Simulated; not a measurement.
# What SnCl2 monolayer (1T) distorts into, part 2 of 2

Which phase does SnCl2 monolayer (1T) fall into along its unstable mode, and how much energy does it gain?

DFT PBE, scalar-relativistic, plane waves, PAW.

So far, highest frequency on the path or at a solved wavevector (cm⁻¹): step 2 (the dispersion) 195. Also lowest frequency on the path (cm⁻¹): step 2 -75.1.

### 6. Relaxation from the frozen mode

Starting from the lowest point found, all atoms and the cell are let go, so that strain and other modes of the same symmetry can join in.

Contents of input.yaml:

```yaml
crystal:
  lattice:
    - [6.4450697556, 3.7210627584, 0.0]
    - [-1.0e-10, 7.4421255167, 0.0]
    - [0.0, 0.0, 29.2]
  atoms:
    - { symbol: Sn, position: [2.355e-07, 0.9999997645, 0.3425580647] }
    - { symbol: Sn, position: [0.3333333333, 0.3333333333, 0.3424657567] }
    - { symbol: Sn, position: [0.6666664312, 0.6666669021, 0.3423734421] }
    - { symbol: Cl, position: [-0.0248260791, 0.3829823384, 0.3934003699] }
    - { symbol: Cl, position: [0.3829823385, 0.6418432891, 0.3934004155] }
    - { symbol: Cl, position: [0.6418401385, 0.9751761735, 0.3934003927] }
    - { symbol: Cl, position: [0.2836843281, 1.0248233775, 0.2915310913] }
    - { symbol: Cl, position: [0.6914900442, 0.2836843281, 0.2915311369] }
    - { symbol: Cl, position: [1.0248238265, 0.6914931949, 0.2915311141] }
  periodic: [true, true, false]
kpoints:
  mp_grid: { grid: [6, 6, 1] }
hamiltonian:
  xc: pbe
scf:
  occupations: { method: fixed }
output:
  forces: true
  stress: true
  eigenvalues: true
  write_density: true
  write_potential: true
  elf: true
  volumetric_format: npy
relax:
  adjacent_minimum: "off"
  f_tol: 0.002
  max_steps: 120
  cell: { stress_2d_tol: 0.005 }
```

Run with:

```console
dft run input.yaml --threads 8 --pin off --max-ram 14336MiB --backend cpu --events-out ev --progress --plain --runs-dir out
```

Numbers of over 12 decimals in the logs are rounded to 6 here.

Log:

```text
[...]
Crystal: 9 atoms, lattice volume = 1400.579 Å³
Basis set: ecut = 420 eV, 27397 PW (Γ), exchange–correlation on 100×100×400 points (8 copies of the dense FFT grid, shifted against one another)
Bands: 51, of which v1, the nominal top of the filled ones, is band 42 counted from 1 (41 counted from 0)
Symmetry: 6 space group operations
[...]
k-points: 8 of 36
[...]
SCF iter   1: F=—  HF=-24558.552541 eV  |F-HF|=—  |Δ(HF+E_count)|=         —  Δρ=4.09e-4  dr2=5.77e-3  ethr=1.77e-3  ⟨swp⟩=6.4  Hψ=1626  notcnv=0  defer=49
[...]
SCF iter   8: F=-24558.550656 eV  HF=-24558.550656 eV  |F-HF|=2.93e-9  |Δ(HF+E_count)|=   4.72e-9  Δρ=1.60e-7  dr2=3.14e-10  ethr=5.34e-12  ⟨swp⟩=7.2  Hψ=2720  notcnv=0
SCF 1 converged in 8 iterations: F = -24558.550656 eV  dr2 = 3.14e-10
[...]
relax step   1: F+E_penalty+E_count = -24558.55065622 eV  Δ(F+E_penalty+E_count) = +0.000e0 eV  max|allowed force component| = 2.427e-1 eV/Å  Δτ_max = 0.0000 Å  P = +0.382 N/m  Ω = 1400.579 Å³  fix = [c, alpha, beta]  reactions: c +0.000 N/m  (8 SCF iters, dr2 threshold 1.00e-7 eV, accepted)
Crystal: 9 atoms, lattice volume = 1416.410 Å³
Basis set: ecut = 420 eV, 27721 PW (Γ), exchange–correlation on 100×100×400 points (8 copies of the dense FFT grid, shifted against one another)
[...]
iter 1 solved again at ethr=7.87e-5 eV; its pass at ethr=3.10e-3 eV (dr2=6.61e-2 eV) is discarded
[...]
SCF iter   8: F=-24558.608479 eV  HF=-24558.608479 eV  |F-HF|=6.38e-9  |Δ(HF+E_count)|=   4.31e-8  Δρ=6.59e-7  dr2=1.20e-8  ethr=3.80e-11  ⟨swp⟩=8.2  Hψ=2950  notcnv=0
SCF 2 converged in 8 iterations: F = -24558.608479 eV  dr2 = 1.20e-8
relax step   2: F+E_penalty+E_count = -24558.60847892 eV  Δ(F+E_penalty+E_count) = -5.782e-2 eV  max|allowed force component| = 8.542e-2 eV/Å  Δτ_max = 0.0930 Å  P = +0.068 N/m  Ω = 1416.410 Å³  energy of the carried Pulay correction = -2.950e-4 eV  fix = [c, alpha, beta]  reactions: c +0.000 N/m  (8 SCF iters, dr2 threshold 9.00e-7 eV, accepted)
Crystal: 9 atoms, lattice volume = 1432.114 Å³
Basis set: ecut = 420 eV, 28069 PW (Γ), exchange–correlation on 100×100×400 points (8 copies of the dense FFT grid, shifted against one another)
[...]
SCF iter   7: F=-24558.629217 eV  HF=-24558.629217 eV  |F-HF|=1.22e-8  |Δ(HF+E_count)|=   4.42e-7  Δρ=1.66e-6  dr2=5.85e-8  ethr=5.43e-10  ⟨swp⟩=26.1  Hψ=4628  notcnv=0
SCF 3 converged in 7 iterations: F = -24558.629217 eV  dr2 = 5.85e-8
relax step   3: F+E_penalty+E_count = -24558.62921671 eV  Δ(F+E_penalty+E_count) = -2.074e-2 eV  max|allowed force component| = 1.236e-1 eV/Å  Δτ_max = 0.1297 Å  P = +0.010 N/m  Ω = 1432.114 Å³  energy of the carried Pulay correction = -5.844e-4 eV  fix = [c, alpha, beta]  reactions: c +0.000 N/m  (7 SCF iters, dr2 threshold 4.56e-7 eV, accepted)
[...]
relax step   4: F+E_penalty+E_count = -24558.63296376 eV  Δ(F+E_penalty+E_count) = -3.747e-3 eV  max|allowed force component| = 4.049e-2 eV/Å  Δτ_max = 0.0158 Å  P = +0.070 N/m  Ω = 1437.789 Å³  energy of the carried Pulay correction = -6.881e-4 eV  fix = [c, alpha, beta]  reactions: c +0.000 N/m  (5 SCF iters, dr2 threshold 9.00e-7 eV, accepted)
[...]
relax step   5: F+E_penalty+E_count = -24558.63539265 eV  Δ(F+E_penalty+E_count) = -2.429e-3 eV  max|allowed force component| = 1.965e-2 eV/Å  Δτ_max = 0.0179 Å  P = -0.014 N/m  Ω = 1447.711 Å³  energy of the carried Pulay correction = -8.686e-4 eV  fix = [c, alpha, beta]  reactions: c -0.000 N/m  (6 SCF iters, dr2 threshold 1.02e-7 eV, accepted)
[...]
relax step   6: F+E_penalty+E_count = -24558.63600262 eV  Δ(F+E_penalty+E_count) = -6.100e-4 eV  max|allowed force component| = 7.616e-3 eV/Å  Δτ_max = 0.0137 Å  P = -0.000 N/m  Ω = 1449.615 Å³  energy of the carried Pulay correction = -9.031e-4 eV  fix = [c, alpha, beta]  reactions: c -0.000 N/m  (6 SCF iters, dr2 threshold 2.41e-8 eV, accepted)
[...]
relax step   7: F+E_penalty+E_count = -24558.63602768 eV  Δ(F+E_penalty+E_count) = -2.505e-5 eV  max|allowed force component| = 1.941e-3 eV/Å  Δτ_max = 0.0022 Å  P = +0.003 N/m  Ω = 1450.013 Å³  energy of the carried Pulay correction = -9.103e-4 eV  fix = [c, alpha, beta]  reactions: c +0.000 N/m  (5 SCF iters, dr2 threshold 3.63e-9 eV, accepted)
Basis set: ecut = 420 eV, 28393 PW (Γ), exchange–correlation on 108×108×400 points (8 copies of the dense FFT grid, shifted against one another)
[...]
SCF iter   1: F=—  HF=-24558.637040 eV  |F-HF|=—  |Δ(HF+E_count)|=         —  Δρ=1.32e-5  dr2=3.19e-7  ethr=3.63e-7  ⟨swp⟩=4.6  Hψ=3018  notcnv=0  defer=54
eigensolver tolerance schedule: the retry pair's looser diagonalisation over-reported the residual by 953.59 of it (diagonalisation noise at 0.13 of the residual, at the tolerance the schedule requests for it); recorded, not acted on — ethr = c·dr2/N_el stays at c = 1.0e-1
[...]
SCF iter   2: F=—  HF=-24558.636959 eV  |F-HF|=—  |Δ(HF+E_count)|=   8.08e-5  Δρ=6.25e-6  dr2=9.24e-8  ethr=3.80e-10  ⟨swp⟩=4.5  Hψ=1233  notcnv=0  defer=54
[...]
SCF iter   7: F=-24558.637028 eV  HF=-24558.637028 eV  |F-HF|=2.08e-9  |Δ(HF+E_count)|=   3.38e-9  Δρ=5.62e-9  dr2=4.28e-13  ethr=1.00e-12  ⟨swp⟩=20.6  Hψ=3108  notcnv=0
SCF 8 converged in 7 iterations: F = -24558.637028 eV  dr2 = 4.28e-13
relax step   8: F+E_penalty+E_count = -24558.63702838 eV  Δ(F+E_penalty+E_count) = -1.001e-3 eV  max|allowed force component| = 1.884e-3 eV/Å  Δτ_max = 0.0000 Å  P = +0.004 N/m  Ω = 1450.013 Å³  fix = [c, alpha, beta]  reactions: c +0.000 N/m  stress off target by 4.20e-3 N/m on what of the cell is left free  SCF on the basis re-selected at this cell (its energy is not comparable with the rows above)  (7 SCF iters)
basis re-selected at this cell: Δ(F+E_penalty+E_count) = -1.001e-3 eV, ΔP = +0.001 N/m vs the last step (what re-selecting the basis moved, of the pressure what is left beyond the Pulay correction that the steps carried, after the strain that the cell walked since its last selection, with what the two solves' SCF thresholds leave and, on support functions, any second-order correction that the steps lacked; it is no measure of the basis error at this ecutwfc). The dense FFT grid was sized anew with the basis: this SCF ran on 54×54×200 points, the steps before it on 50×50×200, so part of this shift can come from that change (see relax.cell in the input reference). [rest of the remark cut]
[...]
SCF converged after 7 iterations
Free energy (F): -24558.637028 eV
[...]
Internal energy: -24558.637028 eV  (E = F + TS)
E sigma→0 (E₀):  -24558.637028 eV
Fermi energy:    -6.825904 eV
[...]
--- Forces (eV/Å), atoms counted from 1 ---
  atom   1  Sn    -0.00000000     0.00000000     0.00063541
  atom   2  Sn     0.00000000    -0.00000000     0.00000000
  atom   3  Sn     0.00000000    -0.00000000    -0.00063541
  atom   4  Cl     0.00188420     0.00042815    -0.00009710
  atom   5  Cl    -0.00057131    -0.00184584    -0.00009710
  atom   6  Cl    -0.00131288     0.00141769    -0.00009710
  atom   7  Cl     0.00057131     0.00184584     0.00009710
  atom   8  Cl    -0.00188420    -0.00042815     0.00009710
  atom   9  Cl     0.00131288    -0.00141769     0.00009710
  max |Σ_I F_I| component: 3.47e-18 eV/Å
--- 2D stress c σ (N/m, compression-positive) ---
        0.004203       0.000000      -0.000000
       -0.000000       0.004203       0.000000
       -0.000000      -0.000000       0.000000
  P = ½ c Tr σ = 0.0042 N/m
--- Band table (eV; the first three rows and the last of 8) ---
  k-point 0: bands = [... 38 lower, -8.2614, -7.5688, -6.9853, -6.8259, -4.1034, -2.6366, -2.6366, -2.2268, ... 5 higher]
  k-point 1: bands = [... 38 lower, -8.2085, -7.3955, -7.0260, -6.8826, -3.9316, -2.7334, -2.5685, -2.4527, ... 5 higher]
  k-point 2: bands = [... 38 lower, -8.1676, -7.1790, -7.1457, -6.9420, -3.5571, -2.8767, -2.8065, -2.6152, ... 5 higher]
  k-point 7: bands = [... 38 lower, -8.1934, -7.1868, -7.1868, -6.9188, -3.4777, -3.1241, -3.1241, -2.3388, ... 5 higher]
--- Relaxed structure (7 steps of the walk, 7 accepted, 1 SCFs on fresh bases) ---
  F+E_penalty+E_count = -24558.63702838 eV   max|allowed force component| = 1.884e-3 eV/Å   (the final SCF, on the basis selected at the relaxed cell)
  cell:  # Å, volume = 1450.0130 Å³
    - [6.557825, 3.786162, 0]
    - [-8.024728449357666e-11, 7.572324, 0]
    - [0, 0, 29.2]
  atoms:
    - { symbol: Sn, position: [5.3963717916873855e-17, 1.000000, 0.348591] }
    - { symbol: Sn, position: [0.333333, 0.333333, 0.342466] }
    - { symbol: Sn, position: [0.666667, 0.666667, 0.336340] }
    - { symbol: Cl, position: [-0.032071, 0.410055, 0.390720] }
    - { symbol: Cl, position: [0.410055, 0.622015, 0.390720] }
    - { symbol: Cl, position: [0.622015, 0.967929, 0.390720] }
    - { symbol: Cl, position: [0.256611, 1.044651, 0.294211] }
    - { symbol: Cl, position: [0.698737, 0.256611, 0.294211] }
    - { symbol: Cl, position: [1.044651, 0.698737, 0.294211] }
```

The job ended after 44 s (8 threads of Arm Neoverse V2, shared host; peak memory 3.3 GiB; 5.5 min of CPU time).

Relaxation path:

| step | energy less that of the first step (eV) | largest force component (eV/Å) | volume (Å³) |
| --- | --- | --- | --- |
| 1 | 0.0000 | 0.2427 | 1400.58 |
| 2 | -0.0578 | 0.0854 | 1416.41 |
| 3 | -0.0786 | 0.1236 | 1432.11 |
| 4 | -0.0823 | 0.0405 | 1437.79 |
| 5 | -0.0847 | 0.0196 | 1447.71 |
| 6 | -0.0853 | 0.0076 | 1449.62 |
| 7 | -0.0854 | 0.0019 | 1450.01 |
| 8* | -0.0864 | 0.0019 | 1450.01 |

Relaxation steps marked * repeat the geometry before them on a plane-wave basis chosen anew for their cell, so energy and pressure can jump there.

Forces are held to the 6 operations that the run works with; a distortion that breaks them can't arise in this run.

```
cell as run  before  after  change
      a (Å)   7.442  7.572  +1.7 %
      b (Å)   7.442  7.572  +1.7 %
```

The atoms that moved most (Å, along periodic axes as changes of fractional coordinates times the final cell, across vacuum about the mean position):

| atom | dx | dy | dz | length |
| --- | --- | --- | --- | --- |
| Cl4 | -0.048 | 0.178 | -0.078 | 0.200 |
| Cl7 | -0.178 | 0.048 | 0.078 | 0.200 |
| Cl5 | 0.178 | -0.048 | -0.078 | 0.200 |
| Cl8 | 0.048 | -0.178 | 0.078 | 0.200 |
| Cl9 | 0.130 | 0.130 | 0.078 | 0.200 |
| Cl6 | -0.130 | -0.130 | -0.078 | 0.200 |
| Sn1 | 0.000 | 0.000 | 0.176 | 0.176 |
| Sn3 | 0.000 | 0.000 | -0.176 | 0.176 |

This step gave:

```
gap on the k-mesh : 2.723 eV
area per atom     : 5.518 Å²
```

ELF in the ab plane at fractional z = 0.294, with atoms of Cl within 0.2 Å of it. It is the smooth field of the valence electrons, not physical close to the nuclei.

Ten even steps from '_' (0.00) to '@' (0.87), each cell a mean:
```
____::**@@@@@@@@@@%%--____________________
::..__::**@@@@@@@@##::____________..::----
##++::__..++##%%##++..__....______--**##%%
@@@@##--__..--====::..::--++--..__==%%@@@@
%%@@@@##--__________..--**##**--..--%%@@@@
++++@@@@##::________::++****##**::::**@@@@
##==%%@@@@++..______::**##******==..==%%@@
@@%%@@@@@@##::______..==**********::..++@@
@@@@@@@@@@**::________..--++**####==..::**
**##%%%%##==..____________..--++**==..__::
..--====--::..______::----::....::::..____
______..........__..--**%%##**--..________
________..::::::....==%%@@@@@@%%++::______
________..::----::..==%%@@@@@@@@@@**::____
__::::::....::----..--%%@@%%**%%@@%%==____
..==****++::..::::....**@@@@++==@@@@##::__
..**%%@@@@%%==::....__--%%@@@@##%%@@%%--__
..**@@@@@@@@%%++::____..++%%@@@@@@@@%%--__
..++@@@@%%%%@@@@++..____..++%%@@@@%%##--__
__--%%@@##--##@@%%++..____..==******==::__
__..**@@@@++**@@@@##::________........____
```
Columns run along a (7.6 Å), rows up along b (7.6 Å). Atoms in or near the plane, at fractional coordinates: Cl at (0.26, 0.04), Cl at (0.70, 0.26), Cl at (0.04, 0.70).

Valence density in the ab plane at fractional z = 0.294, with atoms of Cl within 0.2 Å of it. It is the smooth field of the valence electrons, not physical close to the nuclei.

Ten even steps from '0' (0.0 e/Å³) to '9' (1.7 e/Å³), each cell a mean:
```
000148984100000000000
000013543100000000000
110000111000000000012
531000000000000000135
984100000000000000159
458410000000010000149
738720000000011000027
789720000000001100013
356520000000000000001
012210000000000000000
000000000000000000000
000000000000111000000
000000000001344200000
000000000002699620000
000000000002696862000
000000000001493394100
001222100000259896200
012676310000025775200
013898831000001232100
002781772000000011000
001495694100000000000
```
Columns run along a (7.6 Å), rows up along b (7.6 Å). Atoms in or near the plane, at fractional coordinates: Cl at (0.26, 0.04), Cl at (0.70, 0.26), Cl at (0.04, 0.70).

Electrostatic potential energy in the ab plane at fractional z = 0.294, with atoms of Cl within 0.2 Å of it. With pseudopotentials it is smooth inside the atoms' cores, unlike the true potential.

Ten even steps from '0' (-55 eV) to '9' (-1 eV), each cell a mean:
```
999973137999999999999
999998778999999999999
999999999999999999998
689999999999999999986
137999999999999999962
002799999999888999971
000599999999988899984
411489999999988899998
865689999999999899999
998999999999999999999
999999999999999999999
999999999999999999999
999999999999877999999
999999889998622589999
999999989999500059999
999999999999720017999
999889999999961015999
998645899999997447999
998400379999999888999
998400048999999999999
999720027999999999999
```
Columns run along a (7.6 Å; values clipped at the 3rd and 97th percentile), rows up along b (7.6 Å). Atoms in or near the plane, at fractional coordinates: Cl at (0.26, 0.04), Cl at (0.70, 0.26), Cl at (0.04, 0.70).

The distorted start has space group P-3; the relaxation ends in P-3.

### 7. The new phase in its own primitive cell

The relaxed structure is symmetrised, reduced to its primitive cell and relaxed tightly, as its phonons need.

Contents of input.yaml:

```yaml
crystal:
  lattice:
    - [6.5578252108, 3.7861621508, 0.0]
    - [-1.0e-10, 7.5723243015, 0.0]
    - [0.0, 0.0, 29.2]
  atoms:
    - { symbol: Sn, position: [0.0, 1.0, 0.3485910551] }
    - { symbol: Sn, position: [0.3333333333, 0.3333333333, 0.3424657538] }
    - { symbol: Sn, position: [0.6666666667, 0.6666666667, 0.3363404524] }
    - { symbol: Cl, position: [-0.0320706905, 0.4100552515, 0.3907204539] }
    - { symbol: Cl, position: [0.4100552515, 0.622015439, 0.3907204539] }
    - { symbol: Cl, position: [0.622015439, 0.9679293095, 0.3907204539] }
    - { symbol: Cl, position: [0.2566114152, 1.0446512277, 0.2942110536] }
    - { symbol: Cl, position: [0.6987373571, 0.2566114152, 0.2942110536] }
    - { symbol: Cl, position: [1.0446512277, 0.6987373571, 0.2942110536] }
  periodic: [true, true, false]
kpoints:
  mp_grid: { grid: [6, 6, 1] }
hamiltonian:
  xc: pbe
scf:
  occupations: { method: fixed }
output:
  forces: true
  stress: true
  eigenvalues: true
relax:
  adjacent_minimum: "off"
  f_tol: 0.001
  max_steps: 60
  cell: { stress_2d_tol: 0.002 }
```

Log:

```text
[...]
Crystal: 9 atoms, lattice volume = 1450.013 Å³
Basis set: ecut = 420 eV, 28393 PW (Γ), exchange–correlation on 108×108×400 points (8 copies of the dense FFT grid, shifted against one another)
Bands: 51, of which v1, the nominal top of the filled ones, is band 42 counted from 1 (41 counted from 0)
Symmetry: 6 space group operations
[...]
k-points: 8 of 36
[...]
- { symbol: Sn, position: [0.333333, 0.333333, 0.342466] }
    - { symbol: Sn, position: [0.666667, 0.666667, 0.336352] }
    - { symbol: Cl, position: [-0.031996, 0.410057, 0.390715] }
    - { symbol: Cl, position: [0.410057, 0.621940, 0.390715] }
    - { symbol: Cl, position: [0.621940, 0.968004, 0.390715] }
    - { symbol: Cl, position: [0.256610, 1.044727, 0.294217] }
    - { symbol: Cl, position: [0.698663, 0.256610, 0.294217] }
    - { symbol: Cl, position: [1.044727, 0.698663, 0.294217] }
[key lines of the parts left out:]
SCF converged after 10 iterations
Free energy (F): -24558.637032 eV
Fermi energy:    -6.825423 eV
P = ½ c Tr σ = 0.0013 N/m
```

Run time: 22 s. Hardware: 8 threads; peak memory 3.3 GiB; 2.7 min of CPU time.

Little changed from the start: no atom moved by 0.005 Å and no cell edge by 0.1 %.

This step gave:

| Item | Value |
| --- | --- |
| gap on the k-mesh | 2.722 eV |
| direct gap on mesh | 2.722 eV |
| area per atom | 5.519 Å² |

The largest force component left is 0.71 meV/Å, within the tolerances set.

### 8. Outcome

| Quantity | Value |
| --- | --- |
| unstable mode of the parent | q = (0.333, 0.333, 0), 70i cm⁻¹ |
| depth at the lowest point sampled | 11.3 meV/atom |
| largest atomic shift at that point | 0.32 Å |
| space group reached (within 0.01 Å) | P-3 |
| energy gained over the parent (first relaxation, on the mesh of the frozen mode) | 20.9 meV/atom |
| area per atom, phase reached | 5.52 Å² |
| gap on the k-mesh, phase reached | 2.72 eV |

**Reading.** Along this mode the structure falls into P-3, 20.9 meV/atom below the parent. At the parent's cell the well is 11.32 meV/atom deep on the steps tried, with its lowest point at a shift of 0.32 Å. Relaxing atoms and cell changes the gain by +9.60 meV/atom against the lowest step (energies at zero smearing). The modes of the phase reached were not computed on this path. Of the 2 patterns followed to their end from this parent, this one reaches the lowest energy. Each path keeps the symmetry of its pattern, so a lower phase may lie along a pattern not tried. In a sheet or slab the interpolated bending branch near Γ is rough, since the rotational sum rule isn't imposed. Spin-orbit coupling is left out, which can matter for the heavy elements here. The starting cell was built on a prototype and not taken from a measurement.

[Logs are printed without paths, hosts, clocks, repeated set-up lines and the standing remarks that a program may print on its own settings, such as how far it seeks lower states.]

[Hosts, paths, dates, database ids (printed as entryN), source tags and the programs' standing remarks are cut or masked in the printed files.]
